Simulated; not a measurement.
# Metal on semiconductor: SiC/NbC

Aim: where the metal's Fermi level sits in the semiconductor's gap in SiC/NbC, and what the stack passes. The semiconductor is SiC zinc blende(111), undoped, with its far face capped by hydrogen, and the metal is NbC rock salt(111), in direct contact. After relaxation the nearest pair at the metal is Nb–Si at 3.01 Å, at a slant. The common net has a side of 3.097 Å, which strains the semiconductor by +0.0 % and the metal by -2.7 %, against typed lattice constants near PBE's. The first steps treat the bulk crystals alone.

Main program and level: unnamed code; PBE DFT, plane waves, PAW files, in the first sound run; inputs show where later runs differ.

**1. Set-up**

The structure is cubic, space group F-43m (No. 216). The conventional cell has a = 4.380 Å, b = 4.380 Å, c = 4.380 Å, α = 90.00°, β = 90.00°, γ = 90.00°. Si has 4 C at 1.90 Å nearest. Nearest to C lie 4 Si at 1.90 Å. Farther neighbours are not listed.

**2. Layer spacing of the electrode, electrode SiC zinc blende(111)**

The electrode is held to the junction's net and relaxed along the normal; its spacing is used for the ideal lead layers.

input.yaml reads:

```yaml
crystal:
  lattice:
    - [3.097, 0.0, 0.0]
    - [-1.5485, 2.6820806755, 0.0]
    - [0.0, 0.0, 7.5866014998]
  atoms:
    - { symbol: Si, position: [0.0, 0.0, 0.0] }
    - { symbol: C, position: [0.0, 0.0, 0.25] }
    - { symbol: Si, position: [0.3333333333, 0.6666666667, 0.3333333333] }
    - { symbol: C, position: [0.3333333333, 0.6666666667, 0.5833333333] }
    - { symbol: Si, position: [0.6666666667, 0.3333333333, 0.6666666667] }
    - { symbol: C, position: [0.6666666667, 0.3333333333, 0.9166666667] }
kpoints:
  mp_grid: { grid: [12, 12, 4] }
scf:
  occupations: { method: fermi_dirac, width: 0.1 }
  max_iter: 150
hamiltonian:
  xc: pbe
relax:
  f_tol: 0.01
  max_steps: 40
  cell: { fix: [a, b, angles] }
```

On the command line:

```
$ dft run input.yaml --threads 4 --pin off --max-ram 10240MiB --backend cpu --events-out ev --progress --plain --runs-dir out
```

Numbers of over 12 decimals in the logs are rounded to 6 here.

What it wrote:

```text
Engine: dft, aarch64-unknown-linux-gnu
Pseudopotentials: kind: paw
Pseudopotential: Si, paw, valence charge 4, recommended cutoff 420 eV (normal), Si.paw
Pseudopotential: C, paw, valence charge 4, recommended cutoff 420 eV (normal), C.paw
Functional definition: PBE
  parameter kappa = 0.804
  parameter beta = 0.066725
  exchange = pbe_x(kappa = kappa, mu = beta*pi^2/3)
  correlation = pbe_c(beta = beta)
Crystal: 6 atoms, lattice volume = 63.017 Å³
Basis set: ecut = 420 eV, 1225 PW (Γ), exchange–correlation on 48×48×108 points (8 copies of the dense FFT grid, shifted against one another)
Bands: 18, of which v1, the nominal top of the filled ones, is band 12 counted from 1 (11 counted from 0)
Symmetry: 18 space group operations
Space group: R3m (ITA 160), of the structure as read, at distance tolerance 4.0e-5 Å
k-points: 69 of 576 (time reversal used)
Non-local potential: Si, projectors of the file, l = 0: 2, l = 1: 2, l = 2: 2
Non-local potential: C, projectors of the file, l = 0: 2, l = 1: 2, l = 2: 1
PAW form: soft (Blöchl's): semilocal exchange-correlation on the pseudo side does not see the compensation charge
PAW one-centre angular grid: Si, 110 points (default); XC on 64 Gauss nodes
PAW one-centre angular grid: C, 110 points (default); XC on 64 Gauss nodes
Initial density: superposition of atomic densities (neutral atoms: chi_scale 0, normalization atom), corrected by the library's trained network
Initial wavefunctions: pseudopotential atomic-orbital guess
Functional: x = pbe(κ = 0.804, μ = 0.219515), c = pbe(β = 0.066725)
SCF iter   1: F=—  HF=-2661.480583 eV  |F-HF|=—  |Δ(HF+E_count)|=         —  Δρ=2.38e-3  dr2=3.80e-3  ethr=1.77e-3  ⟨swp⟩=5.7  Hψ=7146  notcnv=0
preconditioner: auto → none  [insulator: Δε(μ)=1.348 eV  Ē_g=11.854 eV  σ=0.100 eV  W_gap=1.00  n_scr=4 (ndim 8)  ℏωp=22.9 eV  f_vac=0.000  D(μ)=0.00/eV (n_scr^D=0)  ε∞_Penn≈4.7]
SCF iter   2: F=—  HF=-2661.480514 eV  |F-HF|=—  |Δ(HF+E_count)|=   6.86e-5  Δρ=5.54e-4  dr2=5.85e-5  ethr=1.58e-5  ⟨swp⟩=2.3  Hψ=2590  notcnv=0
SCF iter   3: F=—  HF=-2661.480679 eV  |F-HF|=—  |Δ(HF+E_count)|=   1.65e-4  Δρ=2.58e-4  dr2=1.20e-5  ethr=2.44e-7  ⟨swp⟩=2.8  Hψ=1980  notcnv=0
iter 4 did not close the SCF: its close was put off for the readings that it lacked (scf_convergence_deferred on its scf_iter line)
SCF iter   4: F=-2661.480725 eV  HF=-2661.480725 eV  |F-HF|=1.88e-7  |Δ(HF+E_count)|=   4.61e-5  Δρ=1.36e-5  dr2=5.17e-8  ethr=5.01e-8  ⟨swp⟩=2.0  Hψ=1946  notcnv=0
iter 5 did not close the SCF: its close was put off for the readings that it lacked (scf_convergence_deferred on its scf_iter line)
SCF iter   5: F=-2661.480725 eV  HF=-2661.480725 eV  |F-HF|=7.41e-10  |Δ(HF+E_count)|=   2.12e-7  Δρ=1.49e-6  dr2=9.24e-10  ethr=2.16e-10  ⟨swp⟩=2.0  Hψ=1968  notcnv=0
SCF iter   6: F=-2661.480725 eV  HF=-2661.480725 eV  |F-HF|=3.09e-11  |Δ(HF+E_count)|=  8.72e-10  Δρ=2.40e-7  dr2=2.16e-11  ethr=3.85e-12  ⟨swp⟩=1.4  Hψ=3467  notcnv=0
SCF 1 converged in 6 iterations: F = -2661.480725 eV  dr2 = 2.16e-11
  greatest PAW one-centre occupation: 0.643 electrons in one spin orbital (limit 2), on the C atom at site 5 (counted from 0), in its partial waves of l = 0
relax step   1: F+E_penalty+E_count = -2661.48072521 eV  Δ(F+E_penalty+E_count) = +0.000e0 eV  max|allowed force component| = 6.019e-4 eV/Å  Δτ_max = 0.0000 Å  P = -0.028 GPa  Ω = 63.017 Å³  fix = [a, b, alpha, beta, gamma]  reactions: a -0.015, b -0.015 GPa  (6 SCF iters, dr2 threshold 1.00e-7 eV, accepted)
Crystal: 6 atoms, lattice volume = 63.013 Å³
Initial density: handed on by an earlier stage of this run
Initial wavefunctions: those handed on with the density
iter 1 solved again at ethr=1.37e-9 eV; its pass at ethr=3.10e-3 eV (dr2=3.29e-7 eV) is discarded
SCF iter   1: F=—  HF=-2661.480711 eV  |F-HF|=—  |Δ(HF+E_count)|=         —  Δρ=2.20e-5  dr2=3.34e-7  ethr=1.37e-9  ⟨swp⟩=2.7  Hψ=6870  notcnv=0
preconditioner: auto → none  [insulator: Δε(μ)=1.373 eV  Ē_g=11.864 eV  σ=0.100 eV  W_gap=1.00  n_scr=4 (ndim 8)  ℏωp=22.9 eV  f_vac=0.000  D(μ)=0.00/eV (n_scr^D=0)  ε∞_Penn≈4.7]
SCF iter   2: F=—  HF=-2661.480735 eV  |F-HF|=—  |Δ(HF+E_count)|=   2.39e-5  Δρ=5.92e-6  dr2=1.72e-8  ethr=1.37e-9  ⟨swp⟩=2.0  Hψ=2070  notcnv=0
iter 3 did not close the SCF: its close was put off for the readings that it lacked (scf_convergence_deferred on its scf_iter line)
SCF iter   3: F=-2661.480735 eV  HF=-2661.480735 eV  |F-HF|=8.64e-11  |Δ(HF+E_count)|=   4.45e-9  Δρ=1.91e-6  dr2=1.30e-9  ethr=7.19e-11  ⟨swp⟩=2.1  Hψ=2054  notcnv=0
iter 4 did not close the SCF: its close was put off for the readings that it lacked (scf_convergence_deferred on its scf_iter line)
SCF iter   4: F=-2661.480735 eV  HF=-2661.480735 eV  |F-HF|=1.64e-11  |Δ(HF+E_count)|=  2.50e-11  Δρ=3.09e-7  dr2=2.37e-11  ethr=5.40e-12  ⟨swp⟩=2.0  Hψ=2072  notcnv=0
iter 5 did not close the SCF: its close was put off for the readings that it lacked (scf_convergence_deferred on its scf_iter line)
SCF iter   5: F=-2661.480735 eV  HF=-2661.480735 eV  |F-HF|=9.09e-13  |Δ(HF+E_count)|=  1.86e-11  Δρ=2.91e-8  dr2=3.26e-13  ethr=1.00e-12  ⟨swp⟩=1.0  Hψ=1242  notcnv=0
iter 6 did not close the SCF: its close was put off for the readings that it lacked (scf_convergence_deferred on its scf_iter line)
SCF iter   6: F=-2661.480735 eV  HF=-2661.480735 eV  |F-HF|=4.55e-13  |Δ(HF+E_count)|=  4.55e-13  Δρ=5.73e-9  dr2=1.10e-14  ethr=1.00e-12  ⟨swp⟩=1.0  Hψ=1242  notcnv=0
SCF iter   7: F=-2661.480735 eV  HF=-2661.480735 eV  |F-HF|=0.00e0  |Δ(HF+E_count)|=  1.36e-12  Δρ=1.24e-9  dr2=7.56e-16  ethr=1.00e-12  ⟨swp⟩=1.0  Hψ=2760  notcnv=0
SCF 2 converged in 7 iterations: F = -2661.480735 eV  dr2 = 7.56e-16
relax step   2: F+E_penalty+E_count = -2661.48073472 eV  Δ(F+E_penalty+E_count) = -9.504e-6 eV  max|allowed force component| = 1.022e-3 eV/Å  Δτ_max = 0.0000 Å  P = -0.011 GPa  Ω = 63.013 Å³  energy of the carried Pulay correction = +8.637e-6 eV  fix = [a, b, alpha, beta, gamma]  reactions: a -0.010, b -0.010 GPa  (7 SCF iters, dr2 threshold 7.10e-9 eV, accepted)
Initial wavefunctions: pseudopotential atomic-orbital guess (no wavefunctions were taken with the density)
iter 1 solved again at ethr=7.88e-8 eV; its pass at ethr=3.10e-3 eV (dr2=1.89e-5 eV) is discarded
SCF iter   1: F=—  HF=-2661.480711 eV  |F-HF|=—  |Δ(HF+E_count)|=         —  Δρ=4.10e-6  dr2=4.73e-9  ethr=7.88e-8  ⟨swp⟩=3.0  Hψ=10492  notcnv=0
eigensolver tolerance schedule: the retry pair's looser diagonalisation over-reported the residual by 3996.91 of it (diagonalisation noise at 0.11 of the residual, at the tolerance the schedule requests for it); recorded, not acted on — ethr = c·dr2/N_el stays at c = 1.0e-1
SCF iter   2: F=—  HF=-2661.480735 eV  |F-HF|=—  |Δ(HF+E_count)|=   2.40e-5  Δρ=2.24e-6  dr2=1.79e-9  ethr=1.97e-11  ⟨swp⟩=3.0  Hψ=2815  notcnv=0
SCF iter   3: F=—  HF=-2661.480735 eV  |F-HF|=—  |Δ(HF+E_count)|=  2.13e-10  Δρ=1.44e-6  dr2=6.54e-10  ethr=7.44e-12  ⟨swp⟩=1.0  Hψ=1242  notcnv=0
SCF iter   4: F=—  HF=-2661.480735 eV  |F-HF|=—  |Δ(HF+E_count)|=  4.27e-11  Δρ=9.20e-7  dr2=2.44e-10  ethr=2.73e-12  ⟨swp⟩=1.0  Hψ=1242  notcnv=0
SCF iter   5: F=—  HF=-2661.480735 eV  |F-HF|=—  |Δ(HF+E_count)|=  1.82e-12  Δρ=7.00e-7  dr2=1.37e-10  ethr=1.02e-12  ⟨swp⟩=1.0  Hψ=1242  notcnv=0
SCF iter   6: F=—  HF=-2661.480735 eV  |F-HF|=—  |Δ(HF+E_count)|=  9.09e-13  Δρ=5.39e-7  dr2=8.16e-11  ethr=1.00e-12  ⟨swp⟩=1.0  Hψ=1242  notcnv=0
iter 7 did not close the SCF: its close was put off for the readings that it lacked (scf_convergence_deferred on its scf_iter line)
SCF iter   7: F=-2661.480735 eV  HF=-2661.480735 eV  |F-HF|=1.82e-12  |Δ(HF+E_count)|=  9.09e-13  Δρ=2.86e-7  dr2=2.31e-11  ethr=1.00e-12  ⟨swp⟩=1.0  Hψ=1242  notcnv=0
iter 8 did not close the SCF: its close was put off for the readings that it lacked (scf_convergence_deferred on its scf_iter line)
SCF iter   8: F=-2661.480735 eV  HF=-2661.480735 eV  |F-HF|=4.55e-13  |Δ(HF+E_count)|=  9.09e-13  Δρ=1.04e-7  dr2=3.04e-12  ethr=1.00e-12  ⟨swp⟩=1.0  Hψ=1242  notcnv=0
iter 9 did not close the SCF: its close was put off for the readings that it lacked (scf_convergence_deferred on its scf_iter line)
SCF iter   9: F=-2661.480735 eV  HF=-2661.480735 eV  |F-HF|=4.55e-13  |Δ(HF+E_count)|=  9.09e-13  Δρ=3.64e-8  dr2=3.63e-13  ethr=1.00e-12  ⟨swp⟩=1.0  Hψ=1242  notcnv=0
iter 10 did not close the SCF: its close was put off for the readings that it lacked (scf_convergence_deferred on its scf_iter line)
SCF iter  10: F=-2661.480735 eV  HF=-2661.480735 eV  |F-HF|=1.36e-12  |Δ(HF+E_count)|=  4.55e-13  Δρ=3.81e-10  dr2=8.67e-17  ethr=1.00e-12  ⟨swp⟩=1.0  Hψ=1242  notcnv=0
SCF iter  11: F=-2661.480735 eV  HF=-2661.480735 eV  |F-HF|=9.09e-13  |Δ(HF+E_count)|=  9.09e-13  Δρ=4.02e-10  dr2=8.26e-17  ethr=1.00e-12  ⟨swp⟩=1.0  Hψ=2766  notcnv=0
SCF 3 converged in 11 iterations: F = -2661.480735 eV  dr2 = 8.26e-17
relax step   3: F+E_penalty+E_count = -2661.48073472 eV  Δ(F+E_penalty+E_count) = +2.274e-12 eV  max|allowed force component| = 1.022e-3 eV/Å  Δτ_max = 0.0000 Å  P = -0.012 GPa  Ω = 63.013 Å³  fix = [a, b, alpha, beta, gamma]  reactions: a -0.011, b -0.011 GPa  stress off target by 1.37e-2 GPa on what of the cell is left free  SCF on the basis re-selected at this cell (its energy is not comparable with the rows above)  (11 SCF iters)
basis re-selected at this cell: Δ(F+E_penalty+E_count) = +2.274e-12 eV, ΔP = -0.000 GPa vs the last step (what re-selecting the basis moved, of the pressure what is left beyond the Pulay correction that the steps carried, after the strain that the cell walked since its last selection, with what the two solves' SCF thresholds leave and, on support functions, any second-order correction that the steps lacked; it is no  [...]
SCF converged after 11 iterations
Free energy (F): -2661.480735 eV
Harris-Foulkes:  -2661.480735 eV  (|F-HF|=9.09e-13)
Internal energy: -2661.480680 eV  (E = F + TS)
E sigma→0 (E₀):  -2661.480708 eV
Entropy (-TS):   -0.000054 eV (-0.009 meV/atom)
Fermi energy:    10.071551 eV
--- Per-component energies (eV) ---
  E_band       = 82.509951
  E_kinetic    = 404.742827
  E_local      = -315.956988  (includes V_loc(G=0)·N_el)
  E_nonlocal   = 154.990211
  E_hartree    = 96.611039
  E_xc         = -315.708293
  E_vxc        = -327.066085  (∫ρ·V_xc dr)
  E_paw        = -1836.062422  (= ΣΔE_a)
  E_vpaw       = -27.422126  (= ΣTr[D̂ρ^β])
  E_aug_tail   = 0.000034  (compensation charges beyond the density's cutoff)
  E_ewald      = -850.097088
  E_smearing   = -0.000054  (= −TS)
  E_closure    = 0.000000  (closes the sum)
  Σ components = -2661.480735   (vs F -2661.480735, Δ=0.00e0)
--- Forces (eV/Å), atoms counted from 1 ---
  atom   1  Si    -0.00000000     0.00000000     0.00102225
  atom   2  C      0.00000000    -0.00000000    -0.00102214
  atom   3  Si    -0.00000000     0.00000000     0.00102225
  atom   4  C      0.00000000    -0.00000000    -0.00102214
  atom   5  Si    -0.00000000     0.00000000     0.00102225
  atom   6  C      0.00000000    -0.00000000    -0.00102214
  max |Σ_I F_I| component: 3.54e-7 eV/Å
--- Stress (GPa, compression-positive) ---
       -0.010601       0.000000      -0.000000
        0.000000      -0.010601      -0.000000
       -0.000000      -0.000000      -0.013740
  P = ⅓ Tr σ = -0.0116 GPa (-0.116 kbar)
--- Relaxed structure (2 steps of the walk, 2 accepted, 1 SCFs on fresh bases) ---
  F+E_penalty+E_count = -2661.48073472 eV   max|allowed force component| = 1.022e-3 eV/Å   (the final SCF, on the basis selected at the relaxed cell)
  cell:  # Å, volume = 63.0125 Å³
    - [3.097000, 0, 0]
    - [-1.548500, 2.682081, 0]
    - [0, 0, 7.586017]
  atoms:
    - { symbol: Si, position: [0, 0, -3.873759538431512e-6] }
    - { symbol: C, position: [0, 0, 0.250004] }
    - { symbol: Si, position: [0.333333, 0.666667, 0.333329] }
    - { symbol: C, position: [0.333333, 0.666667, 0.583337] }
    - { symbol: Si, position: [0.666667, 0.333333, 0.666663] }
    - { symbol: C, position: [0.666667, 0.333333, 0.916671] }
```

Elapsed: 7.1 s, on 4 threads of Arm Neoverse V1, shared host; peak memory 0.43 GiB.

Little changed from the start: no atom moved by 0.005 Å and no cell edge by 0.1 %.

This step gave:

| Quantity | Value |
| --- | --- |
| free energy | -2661.4807 eV |
| Fermi energy | 10.07 eV |
| pressure | -0.01165 GPa |

**3. Layer spacing of the electrode, electrode NbC rock salt(111)**

System of this step: NbC. It takes space group R-3m (No. 166, trigonal). The conventional cell has a = 3.097 Å, b = 3.097 Å, c = 7.940 Å, α = 90.00°, β = 90.00°, γ = 120.00°. Nearest to Nb lie 6 C at 2.22 Å. C has 6 Nb at 2.22 Å nearest. Farther neighbours are not listed.

The electrode is held to the junction's net and relaxed along the normal; its spacing is used for the ideal lead layers.

input.yaml, the sections that differ from step 2:

```yaml
crystal:
  lattice:
    - [3.097, 0.0, 0.0]
    - [-1.5485, 2.6820806755, 0.0]
    - [0.0, 0.0, 7.9399398645]
  atoms:
    - { symbol: Nb, position: [0.0, 0.0, 0.0] }
    - { symbol: C, position: [0.3333333333, 0.6666666667, 0.1666666667] }
    - { symbol: Nb, position: [0.6666666667, 0.3333333333, 0.3333333333] }
    - { symbol: C, position: [0.0, 0.0, 0.5] }
    - { symbol: Nb, position: [0.3333333333, 0.6666666667, 0.6666666667] }
    - { symbol: C, position: [0.6666666667, 0.3333333333, 0.8333333333] }
# kpoints, scf, hamiltonian, relax: as in step 2
```

What it wrote:

```text
[...]
Crystal: 6 atoms, lattice volume = 65.952 Å³
Basis set: ecut = 420 eV, 1263 PW (Γ), exchange–correlation on 48×48×108 points (8 copies of the dense FFT grid, shifted against one another)
Bands: 32, of which v1, the nominal top of the filled ones, is band 26 counted from 1 (25 counted from 0)
Symmetry: 36 space group operations
[...]
k-points: 69 of 576
[...]
SCF iter   1: F=—  HF=-14412.838147 eV  |F-HF|=—  |Δ(HF+E_count)|=         —  Δρ=3.90e-3  dr2=1.23e-2  ethr=1.77e-3  ⟨swp⟩=5.0  Hψ=8850  notcnv=0
[...]
SCF iter   6: F=-14412.834912 eV  HF=-14412.834912 eV  |F-HF|=8.48e-10  |Δ(HF+E_count)|=   1.36e-8  Δρ=1.98e-6  dr2=2.55e-9  ethr=9.54e-11  ⟨swp⟩=1.8  Hψ=6937  notcnv=0
SCF 1 converged in 6 iterations: F = -14412.834912 eV  dr2 = 2.55e-9
[...]
relax step   1: F+E_penalty+E_count = -14412.83491210 eV  Δ(F+E_penalty+E_count) = +0.000e0 eV  max|allowed force component| = 3.385e-26 eV/Å  Δτ_max = 0.0000 Å  P = +8.311 GPa  Ω = 65.952 Å³  fix = [a, b, alpha, beta, gamma]  reactions: a +13.860, b +13.860 GPa  (6 SCF iters, dr2 threshold 1.00e-7 eV, accepted)
Crystal: 6 atoms, lattice volume = 65.355 Å³
[...]
SCF iter   5: F=-14412.836584 eV  HF=-14412.836584 eV  |F-HF|=3.69e-10  |Δ(HF+E_count)|=   9.00e-8  Δρ=4.76e-6  dr2=1.08e-8  ethr=1.18e-9  ⟨swp⟩=4.0  Hψ=6552  notcnv=0
SCF 2 converged in 5 iterations: F = -14412.836584 eV  dr2 = 1.08e-8
relax step   2: F+E_penalty+E_count = -14412.83658407 eV  Δ(F+E_penalty+E_count) = -1.672e-3 eV  max|allowed force component| = 2.220e-26 eV/Å  Δτ_max = 0.0000 Å  P = +11.385 GPa  Ω = 65.355 Å³  energy of the carried Pulay correction = +9.003e-4 eV  fix = [a, b, alpha, beta, gamma]  reactions: a +15.874, b +15.874 GPa  (5 SCF iters, dr2 threshold 6.00e-7 eV, accepted)
Crystal: 6 atoms, lattice volume = 65.632 Å³
[...]
SCF iter   4: F=-14412.838216 eV  HF=-14412.838216 eV  |F-HF|=6.32e-9  |Δ(HF+E_count)|=   5.08e-7  Δρ=1.65e-5  dr2=1.11e-7  ethr=1.18e-9  ⟨swp⟩=2.9  Hψ=9064  notcnv=0
SCF 3 converged in 4 iterations: F = -14412.838216 eV  dr2 = 1.11e-7
relax step   3: F+E_penalty+E_count = -14412.83821589 eV  Δ(F+E_penalty+E_count) = -1.632e-3 eV  max|allowed force component| = 4.776e-26 eV/Å  Δτ_max = 0.0000 Å  P = +9.942 GPa  Ω = 65.632 Å³  energy of the carried Pulay correction = +4.821e-4 eV  fix = [a, b, alpha, beta, gamma]  reactions: a +14.926, b +14.926 GPa  (4 SCF iters, dr2 threshold 6.00e-7 eV, accepted)
[...]
SCF iter   5: F=-14412.837797 eV  HF=-14412.837797 eV  |F-HF|=3.64e-12  |Δ(HF+E_count)|=  9.09e-11  Δρ=8.37e-8  dr2=2.32e-12  ethr=1.00e-12  ⟨swp⟩=4.0  Hψ=6771  notcnv=0
SCF 4 converged in 5 iterations: F = -14412.837797 eV  dr2 = 2.32e-12
relax step   4: F+E_penalty+E_count = -14412.83779694 eV  Δ(F+E_penalty+E_count) = +4.190e-4 eV  max|allowed force component| = 2.151e-26 eV/Å  Δτ_max = 0.0000 Å  P = +9.934 GPa  Ω = 65.632 Å³  fix = [a, b, alpha, beta, gamma]  reactions: a +14.922, b +14.922 GPa  stress off target by 3.98e-2 GPa on what of the cell is left free  SCF on the basis re-selected at this cell (its energy is not comparable with the rows above)  (5 SCF iters)
[...]
SCF converged after 5 iterations
Free energy (F): -14412.837797 eV
[...]
Internal energy: -14412.762221 eV  (E = F + TS)
E sigma→0 (E₀):  -14412.800009 eV
Entropy (-TS):   -0.075576 eV (-12.596 meV/atom)
Fermi energy:    19.227847 eV
[...]
--- Stress (GPa, compression-positive) ---
       14.921561      -0.000000       0.000000
        0.000000      14.921561       0.000000
        0.000000       0.000000      -0.039839
  P = ⅓ Tr σ = 9.9344 GPa (99.344 kbar)
--- Relaxed structure (3 steps of the walk, 3 accepted, 1 SCFs on fresh bases) ---
[...]
cell:  # Å, volume = 65.6319 Å³
    - [3.097000, 0, 0]
    - [-1.548500, 2.682081, 0]
    - [0, 0, 7.901367]
  atoms:
    - { symbol: Nb, position: [0, 0, 0] }
    - { symbol: C, position: [0.333333, 0.666667, 0.166667] }
    - { symbol: Nb, position: [0.666667, 0.333333, 0.333333] }
    - { symbol: C, position: [0, 0, 0.5] }
    - { symbol: Nb, position: [0.333333, 0.666667, 0.666667] }
    - { symbol: C, position: [0.666667, 0.333333, 0.833333] }
```

Elapsed: 7.1 s, on 4 threads; peak memory 0.44 GiB.

Step by step:

| step | energy less that of the first step (eV) | largest force component (eV/Å) | pressure (GPa) | volume (Å³) |
| --- | --- | --- | --- | --- |
| 1 | 0.0000 | 0.0000 | 8.31 | 65.95 |
| 2 | -0.0017 | 0.0000 | 11.38 | 65.36 |
| 3 | -0.0033 | 0.0000 | 9.94 | 65.63 |
| 4* | -0.0029 | 0.0000 | 9.93 | 65.63 |

Relaxation steps marked * repeat the geometry before them on a plane-wave basis chosen anew for their cell, so energy and pressure can jump there.

Forces are held to the 36 operations that the run works with; a distortion that breaks them can't arise in this run.

| conventional cell, symmetrised | before | after | change |
| --- | --- | --- | --- |
| a (Å) | 3.097 | 3.097 | -0.0 % |
| b (Å) | 3.097 | 3.097 | -0.0 % |
| c (Å) | 7.940 | 7.901 | -0.5 % |
| volume (Å³/atom) | 10.99 | 10.94 | -0.5 % |

Final coordinates:

```cif
data_structure
_symmetry_space_group_name_H-M 'P 1'
_symmetry_Int_Tables_number 1
_cell_length_a 3.0970
_cell_length_b 3.0970
_cell_length_c 7.9014
_cell_angle_alpha 90.000
_cell_angle_beta 90.000
_cell_angle_gamma 120.000
_cell_volume 65.63
loop_
_atom_site_label
_atom_site_type_symbol
_atom_site_fract_x
_atom_site_fract_y
_atom_site_fract_z
_atom_site_occupancy
Nb1 Nb 0.00000 0.00000 0.00000 1
C2 C 0.33333 0.66667 0.16667 1
Nb3 Nb 0.66667 0.33333 0.33333 1
C4 C 0.00000 0.00000 0.50000 1
Nb5 Nb 0.33333 0.66667 0.66667 1
C6 C 0.66667 0.33333 0.83333 1
```

Numbers from this step:

```
free energy  : -14412.8378 eV
Fermi energy : 19.23 eV
pressure     : 9.934 GPa
```

[end of part 1 of 5]

[Logs are printed without paths, hosts, clocks, repeated set-up lines and the standing remarks that a program may print on its own settings, such as how far it seeks lower states.]

[Hosts, paths, dates, database ids (printed as entryN), source tags and the programs' standing remarks are cut or masked in the printed files.]
